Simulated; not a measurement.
# Barriers and T(E) in SiC/WS2/NbC, part 4 of 4

Aim: where the metal's Fermi level sits in the semiconductor's gap in SiC/WS2/NbC, and what the stack passes. The semiconductor is SiC zinc blende(111), undoped, with its far face capped by hydrogen, and the metal is NbC rock salt(111), with WS2 3R layers between them (two layers in the relaxed core). After relaxation the nearest pair at the metal is C–S at 2.94 Å, at a slant, too long for a bond. The common net has a side of 3.097 Å, which strains the semiconductor by +0.0 %, the layer between by -2.3 % and the metal by -2.7 %, against typed lattice constants near PBE's. The first steps treat the bulk crystals alone.

PBE+D3(BJ) DFT, plane waves, PAW files (the session's first sound run).

So far, transmission at the Fermi level (a spin, zone mean): step 5 (the contact's transmission, atomic planes in the barrier 6 …) 9.9e-7. Also channels of the lower lead: step 5 0.0278.

## (6) T(E) from the semiconductor into the metal, atomic planes in the barrier 9, gap between the electrodes 20.05 Å

Level of this step: PBE DFT, plane waves, PAW files; ballistic transmission by layer matching between semi-infinite leads.

System of this step: SiC/WS2/NbC. The cell holds 38 atoms: 14 C, 7 Si, 6 S, 3 W, 7 Nb and 1 H. Its edges and angles: a = 3.097 Å, b = 3.097 Å, c = 67.528 Å, α = 90.0°, β = 90.0°, γ = 120.0°. Regions: left electrode, 14 atoms (7 C and 7 Si); barrier, 9 atoms (6 S and 3 W); right electrode, 14 atoms (7 C and 7 Nb). Vacuum lies along c.

A thicker layer between them.

input.yaml reads:

```yaml
crystal:
  lattice:
    - [3.097, 0.0, 0.0]
    - [-1.5485, 2.6820806755, 0.0]
    - [0.0, 0.0, 67.5278554001]
  atoms:
    - { symbol: C, position: [0.66666667, 0.33333333, 0.1199504997] }
    - { symbol: Si, position: [0.0, 0.0, 0.1291708196] }
    - { symbol: C, position: [0.0, 0.0, 0.1570811957] }
    - { symbol: Si, position: [0.33333333, 0.66666667, 0.1663015156] }
    - { symbol: C, position: [0.33333333, 0.66666667, 0.1942118916] }
    - { symbol: Si, position: [0.66666667, 0.33333333, 0.2034322115] }
    - { symbol: C, position: [0.66666667, 0.33333333, 0.2313425876] }
    - { symbol: Si, position: [0.0, 0.0, 0.2405629075] }
    - { symbol: C, position: [0.0, 0.0, 0.2684732835] }
    - { symbol: Si, position: [0.33333333, 0.66666667, 0.2776936034] }
    - { symbol: C, position: [0.33333333, 0.66666667, 0.3056039795] }
    - { symbol: Si, position: [0.66666667, 0.33333333, 0.3148242994] }
    - { symbol: C, position: [0.66666667, 0.33333333, 0.343175572] }
    - { symbol: Si, position: [0.0, 0.0, 0.3514744126] }
    - { symbol: S, position: [0.0, 0.0, 0.3849234649] }
    - { symbol: W, position: [0.66666667, 0.33333333, 0.4094145599] }
    - { symbol: S, position: [0.0, 0.0, 0.4332512901] }
    - { symbol: S, position: [0.66666667, 0.33333333, 0.4760686379] }
    - { symbol: W, position: [0.33333333, 0.66666667, 0.4996903645] }
    - { symbol: S, position: [0.66666667, 0.33333333, 0.5235270948] }
    - { symbol: S, position: [0.33333333, 0.66666667, 0.5663444426] }
    - { symbol: W, position: [0.0, 0.0, 0.5899661692] }
    - { symbol: S, position: [0.33333333, 0.66666667, 0.613727244] }
    - { symbol: C, position: [0.66666667, 0.33333333, 0.6483153891] }
    - { symbol: Nb, position: [0.0, 0.0, 0.6648531025] }
    - { symbol: C, position: [0.33333333, 0.66666667, 0.684696906] }
    - { symbol: Nb, position: [0.66666667, 0.33333333, 0.7039371031] }
    - { symbol: C, position: [0.0, 0.0, 0.7231773002] }
    - { symbol: Nb, position: [0.33333333, 0.66666667, 0.7424174973] }
    - { symbol: C, position: [0.66666667, 0.33333333, 0.7616576945] }
    - { symbol: Nb, position: [0.0, 0.0, 0.7808978916] }
    - { symbol: C, position: [0.33333333, 0.66666667, 0.8001380887] }
    - { symbol: Nb, position: [0.66666667, 0.33333333, 0.8193782858] }
    - { symbol: C, position: [0.0, 0.0, 0.838618483] }
    - { symbol: Nb, position: [0.33333333, 0.66666667, 0.8578586801] }
    - { symbol: C, position: [0.66666667, 0.33333333, 0.8770988772] }
    - { symbol: Nb, position: [0.0, 0.0, 0.8963390743] }
    - { symbol: H, position: [0.66666667, 0.33333333, 0.1036609257] }
kpoints:
  mp_grid: { grid: [12, 12, 1] }
scf:
  occupations: { method: fermi_dirac, width: 0.1 }
  max_iter: 150
hamiltonian:
  xc: pbe
efield:
  axis: 3
  dipole_correction: true
output:
  transmission:
    kmesh: [18, 18]
    e_range: [-2.5, 2.5]
    de: 0.05
    leads: [[5, 7], [30, 32]]
  dos: { projected: true, e_range: [-6, 5], de: 0.05 }
  write_potential: true
  write_density: true
  volumetric_format: npy
```

Run with:

```
$ dft run input.yaml --threads 4 --pin off --max-ram 16384MiB --backend cpu --events-out ev --progress --plain --runs-dir out
```

Numbers of over 12 decimals in the logs are rounded to 6 here.

What it wrote:

```text
[...]
Crystal: 38 atoms, lattice volume = 560.914 Å³
Basis set: ecut = 420 eV, 10917 PW (Γ)
Bands: 165, of which v1, the nominal top of the filled ones, is band 127 counted from 1 (126 counted from 0)
Symmetry: 6 space group operations
[...]
k-points: 19 of 144 (time reversal used)
[...]
SCF iter   1: F=—  HF=-76425.627865 eV  |F-HF|=—  |Δ(HF+E_count)|=         —  Δρ=1.58e-2  dr2=5.48e2  ethr=1.77e-3  p=-0.194 e·Å  D=-6.27e-2 V/Å  ΔV_dip=4.24 eV  dr2_dipole=8.37e2  V_vac-E_F(+/−)=5.08/0.90 eV  ⟨swp⟩=8.2  Hψ=16572  notcnv=0  defer=10
[...]
SCF iter  17: F=-76423.999494 eV  HF=-76423.999494 eV  |F-HF|=2.67e-8  |Δ(HF+E_count)|=   8.93e-9  Δρ=1.17e-6  dr2=3.07e-8  ethr=3.94e-11  p=-0.083 e·Å  D=-2.67e-2 V/Å  ΔV_dip=1.80 eV  dr2_dipole=1.27e-9  V_vac-E_F(+/−)=4.52/2.80 eV  ⟨swp⟩=14.8  Hψ=8719  notcnv=0
[...]
SCF 1 converged in 17 iterations: F = -76423.999494 eV  dr2 = 3.07e-8
[...]
transmission: 249 of 2479 steps passed
transmission: 497 of 2479 steps passed
[...]
transmission: 2479 of 2479 steps passed
[...]
SCF converged after 17 iterations
Free energy (F): -76423.999494 eV
[...]
Internal energy: -76423.685174 eV  (E = F + TS)
E sigma→0 (E₀):  -76423.842334 eV
Entropy (-TS):   -0.314320 eV (-8.272 meV/atom)
Fermi energy:    10.845738 eV
Dipole field:    D = -0.026671 V/Å  (p = -0.082674 e·Å, saw-weighted, corrected)
Work function:   Φ+ = 4.5219 eV (in doubt: plateau slope 5.3e-1 eV/Å)   Φ− = 2.7979 eV
[...]
--- Band table (eV; the first three rows and the last of 19) ---
  k-point 0: bands = [... 123 lower, 10.4060, 10.4060, 10.6364, 10.6364, 10.6570, 10.9259, 11.0241, 11.0241, ... 34 higher]
  k-point 1: bands = [... 123 lower, 10.1691, 10.2306, 10.4901, 10.6796, 10.8033, 10.9384, 11.3160, 11.3756, ... 34 higher]
  k-point 2: bands = [... 123 lower, 9.8663, 10.1725, 10.3147, 10.4766, 10.7041, 10.9881, 11.0247, 11.2561, ... 34 higher]
  k-point 18: bands = [... 123 lower, 10.3954, 10.8613, 11.0451, 11.3464, 11.6809, 11.8606, 11.8627, 11.8928, ... 34 higher]
--- Transmission ---
  basis      : 73 plane waves across, 67 finite elements along
  points     : 37, standing for a mesh of 18 x 18
[...]
channels       : 2.777778e-2 a spin
[...]
slowest decay  : 0.0874 /Å at (0.4444, 0.0556)
[...]
channels       : 1.129630e0 a spin
[...]
slowest decay  : 0.0858 /Å at (0.3333, 0.2778)
  junction   : crystal 0 to crystal 1, 16.88 to 52.61 Å
    transmission   : 3.105452e-9 a spin
[...]
```

Wall time 2.4 min (4 threads of Intel Xeon Platinum 8488C (Sapphire Rapids), shared host); peak memory 3.4 GiB.

Numbers from this step:

| Quantity | Value |
| --- | --- |
| free energy | -76423.9995 eV |
| Fermi energy | 10.85 eV |
| transmission at the Fermi level (a spin, zone mean) | 3.11e-9 |
| potential step in the lower lead | 140.5 meV |
| potential step in the upper lead | 34.6 meV |

One spin. Transmission, zone mean against energy, zero at the Fermi level:

```tsv
energy (eV)	transmission, zone mean
-2.400	0.0107
-2.200	0.0170
-2.000	0.00341
-1.800	9.2e-4
-1.600	1.0e-5
-1.400	0
-1.200	0
-1.000	0
-0.800	0
-0.600	0
-0.400	0
-0.200	0
0.000	3.1e-9
0.200	9.9e-9
0.400	5.1e-8
0.600	6.7e-7
0.800	2.1e-7
1.000	1.4e-6
1.200	4.2e-6
1.400	1.3e-5
1.600	0.00431
1.800	0.0113
2.000	0.0190
2.100	0.0216
2.200	0.0142
2.350	0.114
2.400	0.0708
```

One spin. The open channels, zone mean by energy, zero at the Fermi level:

```tsv
energy (eV)	lower lead	upper lead
-2.50	1.03	0.667
-2.35	0.806	0.537
-2.25	0.713	0.444
-2.10	0.583	0.370
-1.95	0.435	0.352
-1.80	0.324	0.370
-1.70	0.213	0.315
-1.55	0.102	0.423
-1.40	0	0.543
-1.30	0	0.562
-1.15	0	0.694
-1.00	0	0.824
-0.90	0	0.880
-0.75	0	0.929
-0.60	0	0.892
-0.45	0	1.08
-0.35	0	1.12
-0.20	0	1.15
-0.05	0.00926	1.17
0.00	0.0278	1.13
0.05	0.0278	1.20
0.20	0.0648	1.30
0.35	0.102	1.37
0.45	0.120	1.40
0.60	0.139	1.40
0.75	0.176	1.47
0.90	0.213	1.60
1.00	0.269	1.75
1.15	0.306	1.71
1.30	0.343	1.75
1.40	0.343	1.47
1.55	0.472	1.62
1.70	0.528	1.78
1.80	0.528	1.97
1.95	0.602	2.25
2.10	0.602	2.15
2.25	0.676	1.87
2.35	0.75	1.93
2.50	0.861	1.69
```

Transmission over k1 and k2. At 0.0000 eV from the Fermi level.

Values in units of 1e-7, 12 rows by 16 columns, each cell a mean:
```
0.0 0.1 0.0 0.0 0.0 0.0 0.0 0.0 0.1 0.0 0.0 0.0 0.0 0.0 0.0 0.0
0.0 0.0 0.0 0.0 0.0 0.0 0.0 0.0 0.0 0.0 0.0 0.0 0.0 0.0 0.0 0.0
0.0 0.0 0.0 0.0 0.0 0.0 0.0 0.0 0.0 0.0 0.0 0.0 0.0 0.0 0.0 0.0
0.0 0.0 0.0 0.0 0.0 0.0 0.0 0.0 0.0 0.0 0.0 0.0 0.0 0.0 0.0 0.0
0.0 0.0 0.0 0.0 0.0 0.0 0.0 0.0 0.0 0.0 0.0 0.0 0.0 0.0 0.0 0.0
1.8 0.1 0.0 0.0 0.0 0.0 0.0 0.0 0.0 0.0 0.0 0.0 0.0 0.0 0.0 0.1
0.0 0.0 0.0 0.0 0.0 0.0 0.0 0.0 0.0 0.0 0.0 0.0 0.0 0.0 0.0 0.0
0.0 0.0 0.0 0.0 0.0 0.0 0.0 0.0 0.0 0.0 0.0 0.0 0.0 0.0 0.0 0.0
0.0 0.0 0.0 0.0 0.0 0.0 0.0 0.0 0.0 0.0 0.0 0.0 0.0 0.0 0.0 0.0
0.0 0.0 0.0 0.0 0.0 0.0 0.0 0.0 0.0 0.0 0.0 0.0 0.0 0.0 0.0 0.0
0.0 0.0 0.0 0.0 0.0 0.0 0.0 0.0 0.1 0.0 0.0 0.0 0.0 0.0 0.0 0.1
1.8 0.0 0.0 0.0 0.0 0.0 0.0 0.0 1.8 0.0 0.0 0.0 0.0 0.0 0.0 0.1
```
Columns: k1 (b1) from -0.5 to 0.444; rows upwards: k2 (b2) from -0.5 to 0.444.

Projected DOS an atom over height of the atomic layer and energy from the Fermi level. Layers: H C Si C Si C Si C Si C Si C Si C Si S W S S W S S W S C Nb C Nb C Nb C Nb C Nb C Nb C Nb; projections on atoms miss part of the total, and the computed bands can run out at the top of the range; a column is the mean of 3 neighbouring layers, the last of those left over.

Values in states/eV, 22 rows by 13 columns, each cell a mean:
```
0.00 0.00 0.00 0.01 0.02 0.02 0.13 0.02 0.03 0.01 0.02 0.02 0.02
0.08 0.07 0.09 0.09 0.15 0.12 0.32 0.23 0.62 0.19 0.14 0.17 0.15
0.27 0.28 0.30 0.22 0.36 0.33 0.54 0.68 0.57 0.84 0.39 0.55 0.41
0.19 0.26 0.36 0.26 0.48 0.34 0.55 0.87 0.49 1.23 1.12 1.41 0.96
0.18 0.14 0.17 0.19 0.33 0.58 1.10 1.24 0.61 0.89 0.53 0.93 0.70
0.10 0.13 0.16 0.14 0.24 0.79 1.23 0.63 0.67 1.11 0.68 1.18 0.97
0.04 0.09 0.09 0.12 0.20 0.84 0.66 0.18 0.30 0.67 0.55 0.84 1.19
0.02 0.08 0.09 0.09 0.17 0.77 0.27 0.06 0.25 0.67 0.42 0.61 0.62
0.01 0.04 0.06 0.07 0.21 0.73 0.01 0.02 0.20 0.51 0.33 0.50 0.50
0.00 0.01 0.02 0.04 0.18 0.40 0.01 0.03 0.27 0.42 0.38 0.42 0.61
0.00 0.00 0.01 0.04 0.16 0.36 0.03 0.23 0.63 0.36 0.26 0.32 1.02
0.00 0.00 0.00 0.00 0.00 0.01 0.17 0.51 0.65 0.35 0.29 0.30 0.91
0.03 0.02 0.00 0.00 0.00 0.03 0.58 0.86 0.84 0.23 0.18 0.28 0.58
0.13 0.15 0.09 0.06 0.01 0.17 0.67 0.67 0.28 0.18 0.23 0.27 0.31
0.21 0.40 0.26 0.26 0.04 0.66 0.68 0.95 0.27 0.14 0.15 0.12 0.08
0.31 0.64 0.42 0.47 0.09 0.52 1.04 0.70 0.43 0.26 0.20 0.21 0.23
0.35 0.62 0.43 0.63 0.19 0.68 0.80 0.63 0.54 0.35 0.35 0.36 0.49
0.32 0.62 0.46 0.65 0.34 0.64 0.60 0.89 0.87 0.66 0.50 0.61 0.98
0.32 0.61 0.47 0.60 0.40 0.85 0.90 0.52 0.79 1.58 1.48 1.44 1.09
0.35 0.63 0.49 0.61 0.53 0.87 0.64 0.98 0.54 1.24 1.35 1.39 0.84
0.31 0.39 0.32 0.47 0.48 0.79 0.89 0.39 0.27 0.50 0.53 0.52 0.37
0.35 0.34 0.32 0.40 0.45 0.55 0.39 0.70 0.24 0.49 0.47 0.49 0.35
```
Columns: height of the atomic layer (Å) from 7.94 to 59.9 (not evenly spaced); rows upwards: energy from the Fermi level (eV) from -6 to 5.

The semiconductor's channels close between -1.45 and -0.10 eV. In the worse lead the potential repeats within 140 meV, which the program flags as too much for a lead, so a field runs through the lead, as a polar stacking gives, or the lead is short. At one or more of this run's solves the program warned of density in the dipole ramp over its bound, where dipole, forces and levels can be off.

## (7) What came out

| Property | Result |
| --- | --- |
| valence edge of the semiconductor lead against the Fermi level, 6 planes | -1.45 eV |
| conduction edge of the semiconductor lead against the Fermi level, 6 planes | -0.10 eV |
| valence edge of the semiconductor lead against the Fermi level, 9 planes | -1.45 eV |
| conduction edge of the semiconductor lead against the Fermi level, 9 planes | -0.10 eV |

What this shows: The metal's Fermi level lies at the conduction edge of the semiconductor (edges at -1.45 and -0.10 eV), so no Schottky barrier is left for electrons in the semiconductor, and the layer between limits the current. The edges are read from the typed mesh and energy grid, to 0.05 eV at best; the semiconductor's potential still steps by 141 meV a period, so they depend on where the lead is cut. Adding 3 atomic planes to the layer under the metal moves the conduction edge by +0.00 eV, about one grid step or less. The semiconductor is undoped and only a few nanometres thick, with its far face capped by hydrogen. A semilocal functional narrows gaps, and the two barriers add up to the gap, so their sum is too small. No spin-orbit coupling, phonons, disorder or image charges enter; the interfaces are ordered, one cell wide and lattice-matched by strain. Semilocal gaps are too small, which can bring a band edge of the barrier nearer to the Fermi level than it is.

[Logs are printed without paths, hosts, clocks, repeated set-up lines and the standing remarks that a program may print on its own settings, such as how far it seeks lower states.]

[Hosts, paths, dates, database ids (printed as entryN), source tags and the programs' standing remarks are cut or masked in the printed files.]
